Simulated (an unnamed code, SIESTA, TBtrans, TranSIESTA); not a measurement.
## Green-function transport: Cr chain with two Al atoms in line

Which level of theory is enough for the transmission of Cr chain with two Al atoms in line? The current runs along the third cell vector; the first and last atoms are layers of the leads.

Main program and level: SIESTA 5.4.2, TranSIESTA 5.4.2, TBtrans 5.4.2 and the unnamed code; PBE, numerical atomic orbitals (DZP), PseudoDojo norm-conserving files converted to PSML; other levels are named step by step, in the first sound run; inputs show where later runs differ.

Report form: the programs' logs are mostly left out.

In doubt: warnings of the run leave room for a lower electronic state (step 5), so energies may not be the lowest and differences between runs may mislead.

## Step 1: The structure

The cell holds 14 atoms: 12 Cr and 2 Al. Its edges and angles: a = 9.000 Å, b = 9.000 Å, c = 33.591 Å, α = 90.0°, β = 90.0°, γ = 90.0°. Regions: left electrode layer, 4 atoms (4 Cr); scattering region, 6 atoms (4 Cr and 2 Al); right electrode layer, 4 atoms (4 Cr). Vacuum lies along a and b. The structure's axis is c.

As a file:

```xyz
14
Lattice="9.0000 0.0000 0.0000 0.0000 9.0000 0.0000 0.0000 0.0000 33.5910" Properties=species:S:1:pos:R:3
Cr    4.5000    4.5000    1.2000
Cr    4.5000    4.5000    3.6000
Cr    4.5000    4.5000    6.0000
Cr    4.5000    4.5000    8.4000
Cr    4.5000    4.5000   10.8000
Cr    4.5000    4.5000   13.2000
Al    4.5000    4.5000   15.5955
Al    4.5000    4.5000   17.9955
Cr    4.5000    4.5000   20.3910
Cr    4.5000    4.5000   22.7910
Cr    4.5000    4.5000   25.1910
Cr    4.5000    4.5000   27.5910
Cr    4.5000    4.5000   29.9910
Cr    4.5000    4.5000   32.3910
```

## Step 2: The electrode

First the electrode alone: a periodic run of one principal layer, saved for the self-energies. Its Fermi level is the reference for all that follows.

The input, ELEC.fdf:

```
SystemLabel ELEC
NumberOfAtoms 4
NumberOfSpecies 2
%block ChemicalSpeciesLabel
  1 24 Cr
  2 13 Al
%endblock ChemicalSpeciesLabel
LatticeConstant 1.0 Ang
%block LatticeVectors
  9.000000 0.000000 0.000000
  0.000000 9.000000 0.000000
  0.000000 0.000000 9.600000
%endblock LatticeVectors
AtomicCoordinatesFormat Ang
%block AtomicCoordinatesAndAtomicSpecies
  4.500000 4.500000 1.200000 1
  4.500000 4.500000 3.600000 1
  4.500000 4.500000 6.000000 1
  4.500000 4.500000 8.400000 1
%endblock AtomicCoordinatesAndAtomicSpecies
%block DM.InitSpin
  1 4.00
  2 4.00
  3 4.00
  4 4.00
%endblock DM.InitSpin
XC.Functional GGA
XC.Authors PBE
PAO.BasisSize DZP
PAO.EnergyShift 0.01 Ry
PAO.SplitNorm 0.15
Mesh.Cutoff 300 Ry
ElectronicTemperature 300 K
Spin polarized
MaxSCFIterations 200
SCF.MustConverge true
SCF.DM.Tolerance 0.0001
SCF.H.Tolerance 0.001 eV
SCF.Mixer.Method Pulay
SCF.Mixer.Weight 0.05
SCF.Mixer.History 10
WriteMullikenPop 1
%block kgrid.MonkhorstPack
  1 0 0 0.0
  0 1 0 0.0
  0 0 32 0.0
%endblock kgrid.MonkhorstPack
Diag.ParallelOverK true
TS.HS.Save true
TS.DE.Save true
```

On the command line:

```sh
> OMP_NUM_THREADS=1 mpirun -n 4 siesta ELEC.fdf > dzp.lead.out
```

Hardware: 4 MPI ranks of Arm Neoverse N1, shared host.

This step gave:

| Property | Result |
| --- | --- |
| free energy | -9668.6519 eV |
| Fermi energy | -3.035 eV |
| orbitals | 76 |
| largest coupling past the next principal layer | 0 eV |

SIESTA lists orbital radii in bohr. The longest on the lead's atoms, 7.52 bohr, is 3.98 Å, so two such orbitals overlap up to 7.96 Å; the nearest atoms of layers two apart are 12.00 Å apart. The projectors of the pseudopotentials let the Hamiltonian reach a little farther than the overlap.

A principal layer may touch only the next one. The stored Hamiltonian has no element past the next layer.

## Step 3: The junction at zero bias, case PBE, DZP

This step: PBE, numerical atomic orbitals (DZP), PseudoDojo norm-conserving files converted to PSML; open system by non-equilibrium Green functions (TranSIESTA 5.4.2).

Now the junction itself. A periodic cycle gives a start, then the density is found from Green functions with open boundaries, summed on a complex contour that starts below the deepest valence shell.

The input, DEV.fdf:

```
SystemLabel DEV
NumberOfAtoms 14
NumberOfSpecies 2
%block ChemicalSpeciesLabel
  1 24 Cr
  2 13 Al
%endblock ChemicalSpeciesLabel
LatticeConstant 1.0 Ang
%block LatticeVectors
  9.000000 0.000000 0.000000
  0.000000 9.000000 0.000000
  0.000000 0.000000 33.591000
%endblock LatticeVectors
AtomicCoordinatesFormat Ang
%block AtomicCoordinatesAndAtomicSpecies
  4.500000 4.500000 1.200000 1
  4.500000 4.500000 3.600000 1
  4.500000 4.500000 6.000000 1
  4.500000 4.500000 8.400000 1
  4.500000 4.500000 10.800000 1
  4.500000 4.500000 13.200000 1
  4.500000 4.500000 15.595500 2
  4.500000 4.500000 17.995500 2
  4.500000 4.500000 20.391000 1
  4.500000 4.500000 22.791000 1
  4.500000 4.500000 25.191000 1
  4.500000 4.500000 27.591000 1
  4.500000 4.500000 29.991000 1
  4.500000 4.500000 32.391000 1
%endblock AtomicCoordinatesAndAtomicSpecies
%block DM.InitSpin
  1 4.00
  2 4.00
  3 4.00
  4 4.00
  5 4.00
  6 4.00
  9 4.00
  10 4.00
  11 4.00
  12 4.00
  13 4.00
  14 4.00
%endblock DM.InitSpin
XC.Functional GGA
XC.Authors PBE
PAO.BasisSize DZP
PAO.EnergyShift 0.01 Ry
PAO.SplitNorm 0.15
Mesh.Cutoff 300 Ry
ElectronicTemperature 300 K
Spin polarized
MaxSCFIterations 200
SCF.MustConverge true
SCF.DM.Tolerance 0.002
SCF.H.Tolerance 0.03 eV
TS.SCF.DM.Tolerance 0.0001
TS.SCF.H.Tolerance 2.205e-04 Ry
SCF.Mixer.Method Pulay
SCF.Mixer.Weight 0.05
SCF.Mixer.History 10
WriteMullikenPop 1
%block kgrid.MonkhorstPack
  1 0 0 0.0
  0 1 0 0.0
  0 0 5 0.0
%endblock kgrid.MonkhorstPack
%block TS.Elecs
  Left
  Right
%endblock TS.Elecs
%block TS.Elec.Left
  HS ELEC.TSHS
  DM-init bulk
  chemical-potential Left
  semi-inf-direction -A3
  electrode-position 1
  bulk true
  Eta 0.0001 eV
  Out-of-core true
  tbt.Out-of-core false
%endblock TS.Elec.Left
%block TS.Elec.Right
  HS ELEC.TSHS
  DM-init bulk
  chemical-potential Right
  semi-inf-direction +A3
  electrode-position end -1
  bulk true
  Eta 0.0001 eV
  Out-of-core true
  tbt.Out-of-core false
%endblock TS.Elec.Right
%block TS.ChemPots
  Left
  Right
%endblock TS.ChemPots
%block TS.ChemPot.Left
  mu V/2
  contour.eq
    begin
      C-Left
      T-Left
    end
%endblock TS.ChemPot.Left
%block TS.Contour.C-Left
  part circle
  from -90.0 eV + V/2 to -10 kT + V/2
  points 40
  method g-legendre
%endblock TS.Contour.C-Left
%block TS.Contour.T-Left
  part tail
  from prev to inf
  points 10
  method g-fermi
%endblock TS.Contour.T-Left
%block TS.ChemPot.Right
  mu -V/2
  contour.eq
    begin
      C-Right
      T-Right
    end
%endblock TS.ChemPot.Right
%block TS.Contour.C-Right
  part circle
  from -90.0 eV - V/2 to -10 kT - V/2
  points 40
  method g-legendre
%endblock TS.Contour.C-Right
%block TS.Contour.T-Right
  part tail
  from prev to inf
  points 10
  method g-fermi
%endblock TS.Contour.T-Right
TS.Elecs.Neglect.Principal true
TS.Contours.Eq.Pole 2.5 eV
%block TS.Contours.nEq
  neq
%endblock TS.Contours.nEq
%block TS.Contour.nEq.neq
  part line
  from -|V|/2 - 5 kT to |V|/2 + 5 kT
  delta 0.02 eV
  method mid-rule
%endblock TS.Contour.nEq.neq
SaveElectrostaticPotential true
DM.UseSaveDM true
SolutionMethod transiesta
TS.Voltage 0 eV
TS.SCF.dQ.Converge false
TS.Contours.nEq.Eta 0.005 eV
```

On the command line:

```sh
> OMP_NUM_THREADS=1 mpirun -n 4 siesta DEV.fdf > dzp.scf0.out
```

Hardware: 4 MPI ranks.

Numbers from this step:

```
orbitals                         : 254
excess charge of the open region : 0.00246 e
```

Mulliken moment by atom:

```csv
atom,Mulliken moment (μB)
Cr1,5.03
Cr2,5.03
Cr3,5.03
Cr4,5.00
Cr5,4.99
Cr6,4.93
Al7,-0.53
Al8,-0.53
Cr9,4.93
Cr10,4.99
Cr11,5.00
Cr12,5.03
Cr13,5.03
Cr14,5.03
```

The open region is not held to a fixed charge; it ends 0.0025 electron over neutrality, which is small. The largest force on an atom between the electrode layers and over 3 Å from them is 1.3 eV/Å, so this geometry lies well off its minimum at this level.

## Step 4: Transmission at zero bias, case PBE, DZP

This step: PBE, numerical atomic orbitals (DZP), PseudoDojo norm-conserving files converted to PSML; open system by non-equilibrium Green functions (TBtrans 5.4.2).

With the Hamiltonian fixed, the transmission follows on an energy grid along the real axis; no further self-consistency is needed.

The input, TBT.fdf:

```
TS.Voltage 0 eV
%block TBT.k
  1 0 0 0.0
  0 1 0 0.0
  0 0 1 0.0
%endblock TBT.k
%block TBT.Contour.line
  from -2.0125 eV to 2.0125 eV
  delta 0.025 eV
  method mid-rule
%endblock TBT.Contour.line
TBT.T.Bulk true
TBT.DOS.Gf true
TBT.T.Eig 3
TBT.Elecs.Eta 0.0001 eV
TBT.DOS.A true
TBT.Current.Orb true
%include DEV.fdf
```

On the command line:

```sh
> OMP_NUM_THREADS=1 mpirun -n 4 tbtrans TBT.fdf > dzp.tbt0.out
```

This step gave:

```
transmission of spin up   : 1.004
transmission of spin down : 0.5369
open channels, spin up    : 2.998
open channels, spin down  : 0.9997
conductance               : 0.7682 G₀
thermopower               : 4.526 μV/K
```

Each spin. Transmission against energy, zero at the Fermi level:

```csv
energy (eV),up,down
-2.000,0.971,0.0965
-1.900,0.972,0.191
-1.800,0.973,0.271
-1.700,0.975,0.351
-1.600,0.978,0.437
-1.500,0.981,0.533
-1.400,0.986,0.639
-1.300,0.991,0.749
-1.200,0.998,0.854
-1.100,1.00,0.939
-1.000,1.01,0.989
-0.925,1.02,1.000
-0.900,1.02,0.998
-0.800,1.02,0.971
-0.700,1.03,0.918
-0.600,1.03,0.853
-0.500,1.03,0.785
-0.400,1.04,0.721
-0.300,1.05,0.664
-0.225,1.12,0.626
-0.200,1.08,0.614
-0.100,1.05,0.572
0.000,1.00,0.537
0.100,0.920,0.507
0.200,0.764,0.483
0.300,0.721,0.462
0.400,0.682,0.445
0.500,0.645,0.431
0.600,0.608,0.418
0.700,0.573,0.407
0.800,0.539,0.407
0.900,1.51,0.445
1.000,2.21,0.535
1.100,2.33,0.762
1.200,2.35,1.29
1.300,2.34,2.06
1.400,2.32,2.38
1.500,2.29,2.27
1.600,2.26,2.11
1.700,2.23,2.02
1.800,2.21,1.97
1.900,2.18,1.94
2.000,2.15,1.87
```

Mulliken DOS an atom, spin up over height of the atomic layer and energy from the Fermi level.

Ten even steps from '0' (0.09 states/eV) to '9' (3.89 states/eV), each cell a mean:
```
000000
100001
100001
100001
111111
111111
000000
000000
000000
000000
100001
210012
530035
330033
230032
480084
970079
540045
230032
130031
230032
330033
```
Columns: height of the atomic layer (Å) from 10.8 to 22.8; rows upwards: energy from the Fermi level (eV) from -2 to 2.

Mulliken DOS an atom, spin down over height of the atomic layer and energy from the Fermi level.

Values in states/eV, 22 rows by 6 columns, each cell a mean:
```
1.19 1.42 0.43 0.43 1.42 1.19
1.29 1.25 0.49 0.49 1.25 1.29
1.34 1.18 0.66 0.66 1.18 1.34
1.35 1.47 0.94 0.94 1.47 1.35
1.75 1.37 0.65 0.65 1.37 1.75
1.80 0.76 0.25 0.25 0.76 1.80
1.05 0.32 0.11 0.11 0.32 1.05
0.12 0.09 0.07 0.07 0.09 0.12
0.12 0.09 0.08 0.08 0.09 0.12
0.13 0.09 0.08 0.08 0.09 0.13
0.13 0.08 0.09 0.09 0.08 0.13
0.13 0.09 0.13 0.13 0.09 0.13
0.13 0.09 0.12 0.12 0.09 0.13
0.12 0.10 0.15 0.15 0.10 0.12
0.12 0.11 0.17 0.17 0.11 0.12
0.12 0.14 0.20 0.20 0.14 0.12
0.14 0.17 0.21 0.21 0.17 0.14
0.17 0.18 0.19 0.19 0.18 0.17
0.21 0.18 0.15 0.15 0.18 0.21
0.25 0.17 0.12 0.12 0.17 0.25
0.28 0.15 0.09 0.09 0.15 0.28
0.27 0.12 0.06 0.06 0.12 0.27
```
Columns: height of the atomic layer (Å) from 10.8 to 22.8; rows upwards: energy from the Fermi level (eV) from -2 to 2.

Each spin. The open channels of the lead by energy, zero at the Fermi level:

```csv
energy (eV),up,down
-2.000,4.00,0.999
-1.800,4.00,0.999
-1.600,4.00,0.999
-1.400,5.99,1.000
-1.200,5.99,1.000
-1.000,5.99,1.000
-0.800,5.99,1.000
-0.600,4.00,1.000
-0.400,4.00,1.000
-0.200,3.00,1.000
0.000,3.00,1.000
0.200,2.99,1.000
0.400,1.000,1.000
0.600,1.000,1.000
0.800,1.000,2.99
1.000,3.00,4.00
1.200,3.00,4.00
1.400,3.00,4.00
1.600,3.00,4.00
1.800,3.00,4.00
2.000,3.00,4.00
```

The density of states has structure finer than the step of the table below, so its rows give means over 0.1 eV, whole bins alone (the curve runs from -2 to 2 eV). Peaks (eV: height): up -0.93: 17.0, -0.25: 13.6, 1.02: 3.03; down 1.27: 8.14.

Each spin; device region. Table of density of states by energy, zero at the Fermi level; means over each step; values in states/eV:

```csv
energy (eV),up,down
-1.9,5.69,0.937
-1.8,5.44,1.01
-1.7,5.14,1.05
-1.6,4.81,1.07
-1.5,4.48,1.08
-1.4,5.28,1.08
-1.3,6.64,1.08
-1.2,8.22,1.08
-1.1,10.8,1.05
-1.0,14.9,1.02
-0.9,15.6,0.968
-0.8,8.60,0.912
-0.7,4.59,0.855
-0.6,5.16,0.801
-0.5,5.72,0.754
-0.4,6.69,0.715
-0.3,9.35,0.682
-0.2,5.44,0.655
-0.1,3.58,0.637
0.0,3.13,0.678
0.1,2.44,0.604
0.2,1.08,0.593
0.3,0.574,0.586
0.4,0.566,0.581
0.5,0.558,0.579
0.6,0.551,0.579
0.7,0.554,0.582
0.8,0.596,2.48
0.9,2.25,4.33
1.0,3.00,5.50
1.1,3.00,6.60
1.2,2.93,7.68
1.3,2.85,8.04
1.4,2.78,7.36
1.5,2.72,6.62
1.6,2.67,6.24
1.7,2.62,6.08
1.8,2.57,6.03
1.9,2.51,6.04
```

The eigenchannel transmission by energy, zero at the Fermi level:

```csv
energy (eV),channel 1 up,channel 2 up,channel 3 up,channel 1 down,channel 2 down,channel 3 down
-2.000,0.970,3.2e-4,3.2e-4,0.0965,7.2e-14,0
-1.800,0.972,7.4e-4,7.4e-4,0.271,7.2e-14,0
-1.600,0.975,0.00130,0.00130,0.437,7.2e-14,0
-1.400,0.981,0.00210,0.00210,0.639,7.3e-14,0
-1.200,0.991,0.00348,0.00348,0.854,7.5e-14,0
-1.000,0.999,0.00612,0.00612,0.989,7.6e-14,0
-0.800,0.998,0.0115,0.0115,0.971,7.7e-14,0
-0.600,0.984,0.0225,0.0225,0.853,8.1e-14,0
-0.400,0.953,0.0431,0.0431,0.721,8.4e-14,0
-0.200,0.937,0.0716,0.0716,0.614,8.9e-14,0
0.000,0.840,0.0816,0.0816,0.537,8.8e-13,8.8e-13
0.200,0.760,0.00213,0.00213,0.483,1.3e-13,1.3e-13
0.400,0.682,2.4e-9,2.4e-9,0.445,5.5e-13,5.5e-13
0.600,0.608,8.5e-9,8.5e-9,0.418,1.2e-11,1.2e-11
0.800,0.539,1.8e-6,1.8e-6,0.396,0.00539,0.00539
1.000,0.865,0.865,0.477,0.396,0.0694,0.0694
1.200,0.967,0.967,0.419,0.451,0.451,0.392
1.400,0.976,0.976,0.365,1.000,1.000,0.385
1.600,0.975,0.975,0.312,0.869,0.869,0.376
1.800,0.973,0.973,0.259,0.804,0.804,0.364
2.000,0.973,0.973,0.204,0.759,0.759,0.352
```

The conductance is 0.768 G0. The largest eigenchannels at the Fermi level pass 0.84, 0.54, 0.082 and 0.082. By hand: With G0 = 2e²/h = 77.48 µS, G = 0.768 × 77.48 µS = 59.5 µS, a resistance of 16.8 kΩ. Mott's formula S = −(π²k²T/3e) d ln T/dE has the factor 7.33 µV/K × eV at 300 K; T(−0.05 eV) = 1.582 and T(+0.05 eV) = 1.490 give a slope of -0.597 per eV and S ≈ 4.38 µV/K, against 4.53 from the full integral. The shot noise follows from the channels: F = ΣT(1 − T)/ΣT = 0.533 / 1.54 = 0.35.

## Step 5: The same cell by plane waves

This step: PBE, plane waves with PAW; transmission by layers (unnamed code).

Plane waves have no basis tied to the atoms, so this run checks the orbital bases from outside. It uses PAW potentials and a periodic cell whose end atoms stand for the leads. Level: PBE, plane waves with PAW; transmission by layers.

The input, input.yaml:

```yaml
crystal:
  lattice:
    - [9.0, 0.0, 0.0]
    - [0.0, 9.0, 0.0]
    - [0.0, 0.0, 33.591]
  atoms:
    - { symbol: Cr, position: [0.5, 0.5, 0.0357238546], spin: 4.0 }
    - { symbol: Cr, position: [0.5, 0.5, 0.1071715638], spin: 4.0 }
    - { symbol: Cr, position: [0.5, 0.5, 0.178619273], spin: 4.0 }
    - { symbol: Cr, position: [0.5, 0.5, 0.2500669822], spin: 4.0 }
    - { symbol: Cr, position: [0.5, 0.5, 0.3215146914], spin: 4.0 }
    - { symbol: Cr, position: [0.5, 0.5, 0.3929624006], spin: 4.0 }
    - { symbol: Al, position: [0.5, 0.5, 0.4642761454] }
    - { symbol: Al, position: [0.5, 0.5, 0.5357238546] }
    - { symbol: Cr, position: [0.5, 0.5, 0.6070375994], spin: 4.0 }
    - { symbol: Cr, position: [0.5, 0.5, 0.6784853086], spin: 4.0 }
    - { symbol: Cr, position: [0.5, 0.5, 0.7499330178], spin: 4.0 }
    - { symbol: Cr, position: [0.5, 0.5, 0.821380727], spin: 4.0 }
    - { symbol: Cr, position: [0.5, 0.5, 0.8928284362], spin: 4.0 }
    - { symbol: Cr, position: [0.5, 0.5, 0.9642761454], spin: 4.0 }
magnetization:
  spin_polarized: true
kpoints:
  mp_grid: { grid: [1, 1, 3] }
hamiltonian:
  xc: pbe
scf:
  occupations: { method: fermi_dirac, width: 0.05 }
output:
  transmission:
    leads: [[0, 1]]
    e_range: [-2.0, 2.0]
    de: 0.05
    kmesh: [1, 1]
    reduced_basis: true
  write_potential: true
  write_density: true
  volumetric_format: npy
```

On the command line:

```sh
> dft run input.yaml --threads 4 --pin off --max-ram 7168MiB --backend cpu --events-out ev --progress --plain --runs-dir out
```

It took 6.1 min on 4 threads; peak memory 5.9 GiB.

This step gave:

- free energy: -41559.2906 eV
- transmission of spin up: 1.079
- transmission of spin down: 0.4486

Each spin. Table of transmission by energy, zero at the Fermi level:

```csv
energy (eV),up,down
-2.00,0.931,0.0153
-1.85,0.910,0.140
-1.70,0.908,0.364
-1.60,0.918,0.499
-1.45,0.943,0.693
-1.30,0.973,0.871
-1.15,1.00,0.975
-1.05,1.01,0.998
-0.90,1.02,0.990
-0.75,1.01,0.945
-0.60,1.01,0.863
-0.50,1.00,0.789
-0.35,1.01,0.664
-0.20,1.03,0.552
-0.05,1.07,0.469
0.00,1.08,0.449
0.05,1.07,0.432
0.20,0.731,0.399
0.35,0.672,0.388
0.50,0.612,0.391
0.60,0.573,0.408
0.75,0.862,0.524
0.90,2.37,0.803
1.00,2.41,1.07
1.05,2.40,1.21
1.15,2.39,1.52
1.30,2.36,2.19
1.45,2.33,2.33
1.60,2.28,2.20
1.70,2.24,2.22
1.85,2.17,2.10
2.00,2.11,1.69
```

Each spin. Table of open channels of the lead by energy, zero at the Fermi level:

```csv
energy (eV),up,down
-2.00,4,1
-1.90,4,1
-1.80,4,1
-1.70,4,1
-1.55,6,1
-1.45,6,1
-1.35,6,1
-1.25,6,1
-1.15,6,1
-1.05,6,1
-0.90,6,1
-0.80,4,1
-0.70,4,1
-0.60,4,1
-0.50,4,1
-0.40,4,1
-0.25,4,1
-0.15,3,1
-0.05,3,1
0.00,3,1
0.05,3,1
0.15,3,1
0.25,1,1
0.40,1,1
0.50,1,4
0.60,1,4
0.70,1,4
0.80,3,4
0.90,3,4
1.05,3,4
1.15,3,4
1.25,3,4
1.35,3,4
1.45,3,4
1.55,3,4
1.70,3,4
1.80,3,4
1.90,3,5
2.00,3,6
```

The transmission at the Fermi level comes to 1.08 (up) and 0.449 (down).

## Step 6: The junction at zero bias, case energy shift 0.02 Ry

This step: PBE, numerical atomic orbitals (DZP), PseudoDojo norm-conserving files converted to PSML; open system by non-equilibrium Green functions (TranSIESTA 5.4.2).

Changed here: energy shift 0.02 Ry. The energy shift sets how far the orbitals reach: a smaller one gives longer tails, which matter for tunnelling. The electrode was run again at this level first.

DEV.fdf: that of step 3 with these lines changed.

```diff
@@ -47,3 +47,3 @@
 PAO.BasisSize DZP
-PAO.EnergyShift 0.01 Ry
+PAO.EnergyShift 0.02 Ry
 PAO.SplitNorm 0.15
```

On the command line:

```sh
> OMP_NUM_THREADS=1 mpirun -n 4 siesta DEV.fdf > short.scf0.out
```

Mulliken moment by atom:

```csv
atom,Mulliken moment (μB)
Cr1,5.00
Cr2,5.00
Cr3,5.00
Cr4,4.97
Cr5,4.95
Cr6,4.88
Al7,-0.51
Al8,-0.51
Cr9,4.88
Cr10,4.95
Cr11,4.97
Cr12,5.00
Cr13,5.00
Cr14,5.00
```

The open region is not held to a fixed charge; it ends 0.0030 electron under neutrality, which is small. The largest force on an atom between the electrode layers and over 3 Å from them is 1.2 eV/Å, so this geometry lies well off its minimum at this level.

## Step 7: T(E) at 0 V, case energy shift 0.02 Ry

This step: PBE, numerical atomic orbitals (DZP), PseudoDojo norm-conserving files converted to PSML; open system by non-equilibrium Green functions (TBtrans 5.4.2).

TBT.fdf is that of step 4.

On the command line:

```sh
> OMP_NUM_THREADS=1 mpirun -n 4 tbtrans TBT.fdf > short.tbt0.out
```

Hardware: 4 MPI ranks.

Each spin. Table of transmission by energy, zero at the Fermi level:

```csv
energy (eV),up,down
-2.000,0.969,0.176
-1.900,0.971,0.251
-1.800,0.974,0.325
-1.700,0.977,0.405
-1.600,0.981,0.492
-1.500,0.985,0.588
-1.400,0.990,0.690
-1.300,0.996,0.793
-1.200,1.00,0.885
-1.100,1.01,0.955
-1.000,1.01,0.994
-0.950,1.01,1.000
-0.900,1.01,0.997
-0.800,1.02,0.970
-0.700,1.02,0.921
-0.600,1.02,0.862
-0.500,1.02,0.799
-0.400,1.03,0.738
-0.300,1.04,0.683
-0.200,1.10,0.634
-0.100,1.04,0.592
0.000,1.01,0.556
0.100,0.959,0.525
0.200,0.854,0.499
0.300,0.708,0.477
0.400,0.670,0.458
0.500,0.632,0.442
0.600,0.597,0.427
0.700,0.562,0.415
0.800,0.528,0.402
0.900,1.40,0.389
1.000,2.24,0.433
1.100,2.36,0.636
1.175,2.37,1.08
1.200,2.37,1.31
1.300,2.35,2.27
1.350,2.34,2.38
1.400,2.32,2.31
1.500,2.29,2.07
1.600,2.26,1.94
1.700,2.23,1.90
1.800,2.19,1.90
1.900,2.15,1.89
2.000,2.12,1.85
```

The conductance is 0.782 G0, 1.8 % over that of the case PBE, DZP. The largest eigenchannels at the Fermi level pass 0.82, 0.56, 0.094 and 0.094. The density of states has a one-point peak at -0.47 eV that leaves no mark in T(E): a state that the leads don't reach. Once a bias window covers it, its filling is not fixed by the method.

## Step 8: Self-consistent junction, 0 V, case basis SZ

This step: PBE, numerical atomic orbitals (SZ), PseudoDojo norm-conserving files converted to PSML; open system by non-equilibrium Green functions (TranSIESTA 5.4.2).

Changed here: basis SZ. A smaller basis is cheaper as a rule and a larger one more complete; the conductance shows what that is worth. The electrode was run again at this level first.

DEV.fdf: that of step 6 with these lines changed.

```diff
@@ -46,4 +46,4 @@
 XC.Authors PBE
-PAO.BasisSize DZP
-PAO.EnergyShift 0.02 Ry
+PAO.BasisSize SZ
+PAO.EnergyShift 0.01 Ry
 PAO.SplitNorm 0.15
```

On the command line:

```sh
> OMP_NUM_THREADS=1 mpirun -n 4 siesta DEV.fdf > sz.scf0.out
```

Hardware: 4 MPI ranks.

Mulliken moment by atom:

```csv
atom,Mulliken moment (μB)
Cr1,4.86
Cr2,4.86
Cr3,4.87
Cr4,4.83
Cr5,4.85
Cr6,4.85
Al7,-0.80
Al8,-0.80
Cr9,4.85
Cr10,4.85
Cr11,4.83
Cr12,4.87
Cr13,4.86
Cr14,4.86
```

The open region is not held to a fixed charge; it ends 0.094 electron over neutrality, which can shift levels. The largest force on an atom between the electrode layers and over 3 Å from them is 1.6 eV/Å, so this geometry lies well off its minimum at this level.

(Continued in part 2 of 2.)

[Logs are printed without paths, hosts, clocks, repeated set-up lines and the standing remarks that a program may print on its own settings, such as how far it seeks lower states.]

[Hosts, paths, dates, database ids (printed as entryN), source tags and the programs' standing remarks are cut or masked in the printed files.]
